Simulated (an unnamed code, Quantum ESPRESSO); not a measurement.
**NaSbSe3 (Pm-3m): zone-centre phonons**

Which modes does NaSbSe3 (Pm-3m) have at the zone centre?

Program: Quantum ESPRESSO 8.0 development, patched. Level of theory: DFT LDA, scalar-relativistic, plane waves, PseudoDojo norm-conserving pseudopotentials. Results are calculated unless marked as measured.

The structure was built from a prototype and need not be the compound's stable phase.

## Step 1: The starting structure

Symmetry: Pm-3m, No. 221, cubic system. Conventional cell: a = 5.316 Å, b = 5.316 Å, c = 5.316 Å, α = 90.00°, β = 90.00°, γ = 90.00°. Nearest to Na lie 12 Se at 3.76 Å. Sb has 6 Se at 2.66 Å nearest. Nearest to Se lie 2 Sb at 2.66 Å and 4 Na at 3.76 Å. Farther neighbours and most contacts between anions are not listed.

## Step 2: A probe with smearing

Before anything dear is run, a loose run with smearing shows whether this is a metal and how far the cell is from rest.

probe.in

```
 &control
    calculation='scf',
    prefix='x',
    outdir='./tmp',
    pseudo_dir='./pseudo',
    tprnfor=.true.,
    tstress=.true.,
    verbosity='high',
 /
 &system
    ibrav=1,
    celldm(1)=10.04502819,
    nat=5,
    ntyp=3,
    ecutwfc=88.0,
    occupations='smearing',
    smearing='gaussian',
    degauss=0.01,
 /
 &electrons
    conv_thr=1.0d-07,
    mixing_beta=0.7,
    electron_maxstep=100,
 /
ATOMIC_SPECIES
 Na     22.9898  Na.upf
 Sb    121.7600  Sb.upf
 Se     78.9710  Se.upf
ATOMIC_POSITIONS crystal
 Na     0.000000000   0.000000000   0.000000000
 Sb     0.500000000   0.500000000   0.500000000
 Se     0.500000000   0.500000000   0.000000000
 Se     0.500000000   0.000000000   0.500000000
 Se     0.000000000   0.500000000   0.500000000
K_POINTS automatic
 4 4 4 0 0 0
```

Launch:

```
$ OMP_NUM_THREADS=1 mpirun -n 4 pw.x -nk 4 -in probe.in > probe.out
```

What it wrote:

```text
[banners, grids, parts of the stress and lines that vanish by symmetry left out]
Program PWSCF v.8.0dev
     bravais-lattice index     =            1
     lattice parameter (alat)  =      10.0450  a.u.
[...]
kinetic-energy cutoff     =      88.0000  Ry
     charge density cutoff     =     352.0000  Ry
     scf convergence threshold =      1.0E-07
[...]
Exchange-correlation= SLA-PW-NOGX-NOGC
                           (   1   4   0   0   0   0   0)
[...]
48 Sym. Ops., with inversion, found
[...]
(     0          1          0      )
                  (     0          0          1      )
[...]
(  0.0000000  1.0000000  0.0000000 )
                  (  0.0000000  0.0000000  1.0000000 )
[...]
(     0         -1          0      )
                  (     0          0          1      )
[...]
( -1.0000000  0.0000000  0.0000000 )
                  (  0.0000000  1.0000000  0.0000000 )
[...]
number of k points=    10  Gaussian smearing, width (Ry)=  0.0100
[...]
End of self-consistent calculation
[...]
the Fermi energy is     5.2822 ev
!    total energy              =    -999.80618805 Ry
[...]
convergence has been achieved in   7 iterations
[...]
atom    1 type  1   force =     0.00000000    0.00000000    0.00000000
     atom    2 type  2   force =     0.00000000    0.00000000    0.00000000
     atom    3 type  3   force =     0.00000000    0.00000000    0.00000000
     atom    4 type  3   force =     0.00000000    0.00000000    0.00000000
     atom    5 type  3   force =     0.00000000    0.00000000    0.00000000
[...]
Total force =     0.000000     Total SCF correction =     0.000000
[...]
total   stress  (Ry/bohr**3)                   (kbar)     P=      -19.15
[...]
XML data file, charge density, pseudopotentials, collected wavefunctions

   JOB DONE.
```

Wall time 20 s (4 MPI ranks of Intel Xeon Platinum 8488C (Sapphire Rapids), shared host).

This step gave:

* volume per atom: 30.04 Å³
* pressure: -1.915 GPa
* gap on the k-mesh: 0 eV

No gap opens on this mesh, so smearing is kept; the start stands at -1.9 GPa.

## Step 3: Relaxation

The relaxation runs at a cutoff a fifth above that of the response, since stress converges more slowly with the basis than frequencies do. Forces and stress are brought to rest with tight thresholds.

relax.in

```
 &control
    calculation='vc-relax',
    prefix='x',
    outdir='./tmp',
    pseudo_dir='./pseudo',
    tprnfor=.true.,
    tstress=.true.,
    forc_conv_thr=2.0d-05,
    etot_conv_thr=1.0d-07,
    nstep=40,
 /
 &system
    ibrav=1,
    celldm(1)=10.04502819,
    nat=5,
    ntyp=3,
    ecutwfc=106,
    occupations='smearing',
    smearing='mv',
    degauss=0.02,
 /
 &electrons
    conv_thr=1.0d-11,
    mixing_beta=0.7,
    electron_maxstep=100,
 /
 &ions
 /
 &cell
    press_conv_thr=0.2,
 /
ATOMIC_SPECIES
 Na     22.9898  Na.upf
 Sb    121.7600  Sb.upf
 Se     78.9710  Se.upf
ATOMIC_POSITIONS crystal
 Na     0.000000000   0.000000000   0.000000000
 Sb     0.500000000   0.500000000   0.500000000
 Se     0.500000000   0.500000000   0.000000000
 Se     0.500000000   0.000000000   0.500000000
 Se     0.000000000   0.500000000   0.500000000
K_POINTS automatic
 6 6 6 0 0 0
```

Launch:

```
$ OMP_NUM_THREADS=1 mpirun -n 4 pw.x -nk 4 -in relax.in > relax.out
```

What it wrote:

```text
[banners, grids, parts of the stress and lines that vanish by symmetry left out]
[banner, memory and clock lines left out]
Program PWSCF v.8.0dev

[...]
kinetic-energy cutoff     =     106.0000  Ry
     charge density cutoff     =     424.0000  Ry
     scf convergence threshold =      1.0E-11
[...]
energy convergence thresh.=      1.0E-07
     force convergence thresh. =      2.0E-05
     press convergence thresh. =      2.0E-01
     Exchange-correlation= SLA-PW-NOGX-NOGC
                           (   1   4   0   0   0   0   0)
[...]
48 Sym. Ops., with inversion, found
[...]
number of k points=    20  Marzari-Vanderbilt smearing, width (Ry)=  0.0200
[...]
End of self-consistent calculation
[...]
the Fermi energy is     5.2267 ev
!    total energy              =    -999.80955557 Ry
[...]
convergence has been achieved in  11 iterations
[...]
atom    1 type  1   force =     0.00000000    0.00000000    0.00000000
     atom    2 type  2   force =     0.00000000    0.00000000    0.00000000
     atom    3 type  3   force =     0.00000000    0.00000000    0.00000000
     atom    4 type  3   force =     0.00000000    0.00000000    0.00000000
     atom    5 type  3   force =     0.00000000    0.00000000    0.00000000
     Total force =     0.000000     Total SCF correction =     0.000000
[...]
total   stress  (Ry/bohr**3)                   (kbar)     P=      -16.01
[...]
number of bfgs steps    =   0
[...]
CELL_PARAMETERS (alat= 10.04502819)
[...]
ATOMIC_POSITIONS (crystal)
Na               0.0000000000        0.0000000000        0.0000000000
Sb               0.5000000000        0.5000000000        0.5000000000
Se               0.5000000000        0.5000000000        0.0000000000
Se               0.5000000000        0.0000000000        0.5000000000
[...]
New effective cutoffs (rho, wfc):  426.04  106.58
[...]
End of self-consistent calculation
[...]
the Fermi energy is     5.3174 ev
!    total energy              =    -999.81036819 Ry
[...]
convergence has been achieved in   6 iterations
[...]
atom    1 type  1   force =     0.00000000    0.00000000    0.00000000
     atom    2 type  2   force =     0.00000000    0.00000000    0.00000000
     atom    3 type  3   force =     0.00000000    0.00000000    0.00000000
     atom    4 type  3   force =     0.00000000    0.00000000    0.00000000
     atom    5 type  3   force =     0.00000000    0.00000000    0.00000000
     Total force =     0.000000     Total SCF correction =     0.000000
[...]
total   stress  (Ry/bohr**3)                   (kbar)     P=      -12.96
[...]
number of bfgs steps    =   1
[...]
WARNING: bfgs curvature condition failed, Theta= 0.994
[...]
CELL_PARAMETERS (alat= 10.04502819)
[...]
ATOMIC_POSITIONS (crystal)
[...]
New effective cutoffs (rho, wfc):  429.55  107.45
[...]
End of self-consistent calculation
[...]
the Fermi energy is     5.4554 ev
!    total energy              =    -999.81125067 Ry
[...]
convergence has been achieved in   8 iterations
[...]
atom    1 type  1   force =     0.00000000    0.00000000    0.00000000
     atom    2 type  2   force =     0.00000000    0.00000000    0.00000000
     atom    3 type  3   force =     0.00000000    0.00000000    0.00000000
     atom    4 type  3   force =     0.00000000    0.00000000    0.00000000
[...]
Total force =     0.000000     Total SCF correction =     0.000000
[...]
total   stress  (Ry/bohr**3)                   (kbar)     P=       -8.11
[...]
number of bfgs steps    =   2
[...]
CELL_PARAMETERS (alat= 10.04502819)
[...]
ATOMIC_POSITIONS (crystal)
[...]
New effective cutoffs (rho, wfc):  434.89  108.79
[...]
End of self-consistent calculation
[...]
the Fermi energy is     5.6668 ev
!    total energy              =    -999.81177614 Ry
[...]
convergence has been achieved in   8 iterations
[...]
Total force =     0.000000     Total SCF correction =     0.000000
[...]
total   stress  (Ry/bohr**3)                   (kbar)     P=       -0.22
[...]
number of bfgs steps    =   3
[...]
CELL_PARAMETERS (alat= 10.04502819)
[...]
ATOMIC_POSITIONS (crystal)
[...]
New effective cutoffs (rho, wfc):  435.04  108.83
[...]
End of self-consistent calculation
[...]
the Fermi energy is     5.6725 ev
!    total energy              =    -999.81177648 Ry
[...]
convergence has been achieved in   6 iterations
[...]
Total force =     0.000000     Total SCF correction =     0.000000
[...]
total   stress  (Ry/bohr**3)                   (kbar)     P=        0.01
[...]
number of bfgs steps    =   4
[...]
small trust_radius: resetting bfgs history
[...]
CELL_PARAMETERS (alat= 10.04502819)
[...]
ATOMIC_POSITIONS (crystal)
[...]
New effective cutoffs (rho, wfc):  435.04  108.83
[...]
End of self-consistent calculation
[...]
the Fermi energy is     5.6725 ev
!    total energy              =    -999.81177648 Ry
[...]
convergence has been achieved in   3 iterations
[...]
atom    3 type  3   force =     0.00000000    0.00000000    0.00000000
     atom    4 type  3   force =     0.00000000    0.00000000    0.00000000
     atom    5 type  3   force =     0.00000000    0.00000000    0.00000000
     Total force =     0.000000     Total SCF correction =     0.000000
[...]
total   stress  (Ry/bohr**3)                   (kbar)     P=        0.01
[...]
bfgs converged in   6 scf cycles and   5 bfgs steps
[...]
End of BFGS Geometry Optimization
     Final enthalpy           =    -999.8117764815 Ry
     File ./tmp/x.bfgs deleted, as requested
[...]
CELL_PARAMETERS (alat= 10.04502819)
[...]
ATOMIC_POSITIONS (crystal)
[...]
Se               0.5000000000        0.0000000000        0.5000000000
Se               0.0000000000        0.5000000000        0.5000000000
[...]
Final scf calculation at the relaxed structure.
[...]
kinetic-energy cutoff     =     106.0000  Ry
     charge density cutoff     =     424.0000  Ry
     scf convergence threshold =      1.0E-13
[...]
press convergence thresh. =      2.0E-01
     Exchange-correlation= SLA-PW-NOGX-NOGC
                           (   1   4   0   0   0   0   0)
[...]
48 Sym. Ops., with inversion, found
[...]
number of k points=    20  Marzari-Vanderbilt smearing, width (Ry)=  0.0200
[...]
End of self-consistent calculation
[...]
the Fermi energy is     5.6725 ev
!    total energy              =    -999.81176325 Ry
[...]
convergence has been achieved in  11 iterations
[...]
atom    1 type  1   force =     0.00000000    0.00000000    0.00000000
     atom    2 type  2   force =     0.00000000    0.00000000    0.00000000
     atom    3 type  3   force =     0.00000000    0.00000000    0.00000000
     atom    4 type  3   force =     0.00000000    0.00000000    0.00000000
     atom    5 type  3   force =     0.00000000    0.00000000    0.00000000
     Total force =     0.000000     Total SCF correction =     0.000000
[...]
total   stress  (Ry/bohr**3)                   (kbar)     P=        0.01
[...]
XML data file, charge density, pseudopotentials, collected wavefunctions
```

Wall time 5.8 min (4 MPI ranks).

Relaxation path:

```csv
step,energy less that of the first step (eV),largest force (eV/Å),pressure (GPa),volume (Å³)
1,0.0000,0.0000,-1.60,150.20
2,-0.0111,0.0000,-1.30,148.97
3,-0.0231,0.0000,-0.81,147.15
4,-0.0302,0.0000,-0.02,144.45
5,-0.0302,0.0000,0.00,144.38
6,-0.0302,0.0000,0.00,144.38
7,-0.0300,0.0000,0.00,144.38
```

| conventional cell, symmetrised | before | after | change |
| --- | --- | --- | --- |
| a (Å) | 5.316 | 5.246 | -1.3 % |
| b (Å) | 5.316 | 5.246 | -1.3 % |
| c (Å) | 5.316 | 5.246 | -1.3 % |
| volume (Å³/atom) | 30.04 | 28.88 | -3.9 % |

Final coordinates:

```
CELL_PARAMETERS angstrom
5.24605 0.00000 0.00000
0.00000 5.24605 0.00000
0.00000 0.00000 5.24605
ATOMIC_POSITIONS crystal
Na 0.00000 0.00000 0.00000
Sb 0.50000 0.50000 0.50000
Se 0.50000 0.50000 0.00000
Se 0.50000 0.00000 0.50000
Se 0.00000 0.50000 0.50000
```

The last row of the table of steps is pw.x's closing run on a basis chosen anew for the final cell, so its energy can jump.

This step gave:

```yaml
volume_per_atom: 28.88 Å³
pressure: 0.001 GPa
```

The volume changes by -3.9 % from the cell with which this run began.

## Step 4: Ground state

The response is built on this ground state, so it is converged far tighter than an energy would need. Smearing stays on, as the first look found no gap above 0.3 eV.

scf.in

```
 &control
    calculation='scf',
    prefix='x',
    outdir='./tmp',
    pseudo_dir='./pseudo',
    tprnfor=.true.,
    tstress=.true.,
 /
 &system
    ibrav=1,
    celldm(1)=9.91359584,
    nat=5,
    ntyp=3,
    ecutwfc=88.0,
    occupations='smearing',
    smearing='mv',
    degauss=0.02,
 /
 &electrons
    conv_thr=1.0d-12,
    mixing_beta=0.7,
    electron_maxstep=100,
 /
ATOMIC_SPECIES
 Na     22.9898  Na.upf
 Sb    121.7600  Sb.upf
 Se     78.9710  Se.upf
ATOMIC_POSITIONS crystal
 Na     0.000000000   0.000000000   0.000000000
 Sb     0.500000000   0.500000000   0.500000000
 Se     0.500000000   0.500000000   0.000000000
 Se     0.500000000   0.000000000   0.500000000
 Se     0.000000000   0.500000000   0.500000000
K_POINTS automatic
 6 6 6 0 0 0
```

Launch:

```
$ OMP_NUM_THREADS=1 mpirun -n 4 pw.x -nk 4 -in scf.in > scf.out
```

What it wrote:

```text
[banners, grids, parts of the stress and lines that vanish by symmetry left out]
[banner, memory and clock lines left out]
Program PWSCF v.8.0dev

[...]
kinetic-energy cutoff     =      88.0000  Ry
     charge density cutoff     =     352.0000  Ry
     scf convergence threshold =      1.0E-12
[...]
Exchange-correlation= SLA-PW-NOGX-NOGC
                           (   1   4   0   0   0   0   0)
[...]
48 Sym. Ops., with inversion, found
[...]
number of k points=    20  Marzari-Vanderbilt smearing, width (Ry)=  0.0200
[...]
End of self-consistent calculation
[...]
the Fermi energy is     5.6725 ev
!    total energy              =    -999.81165276 Ry
[...]
convergence has been achieved in  11 iterations
[...]
atom    1 type  1   force =     0.00000000    0.00000000    0.00000000
     atom    2 type  2   force =     0.00000000    0.00000000    0.00000000
     atom    3 type  3   force =     0.00000000    0.00000000    0.00000000
     atom    4 type  3   force =     0.00000000    0.00000000    0.00000000
     atom    5 type  3   force =     0.00000000    0.00000000    0.00000000
     Total force =     0.000000     Total SCF correction =     0.000000
[...]
total   stress  (Ry/bohr**3)                   (kbar)     P=        0.01
[...]
XML data file, charge density, pseudopotentials, collected wavefunctions
```

Wall time 42 s (4 MPI ranks); 2.8 min of CPU time.

The cell stands at 0.001 GPa, close enough for phonons.

[end of part 1 of 3]

[Host names and launcher messages were left out of these logs when they were recorded.]

[Logs are printed without paths, hosts, clocks, repeated set-up lines and the standing remarks that a program may print on its own settings, such as how far it seeks lower states.]

[Hosts, paths, dates, database ids (printed as entryN), source tags and the programs' standing remarks are cut or masked in the printed files.]
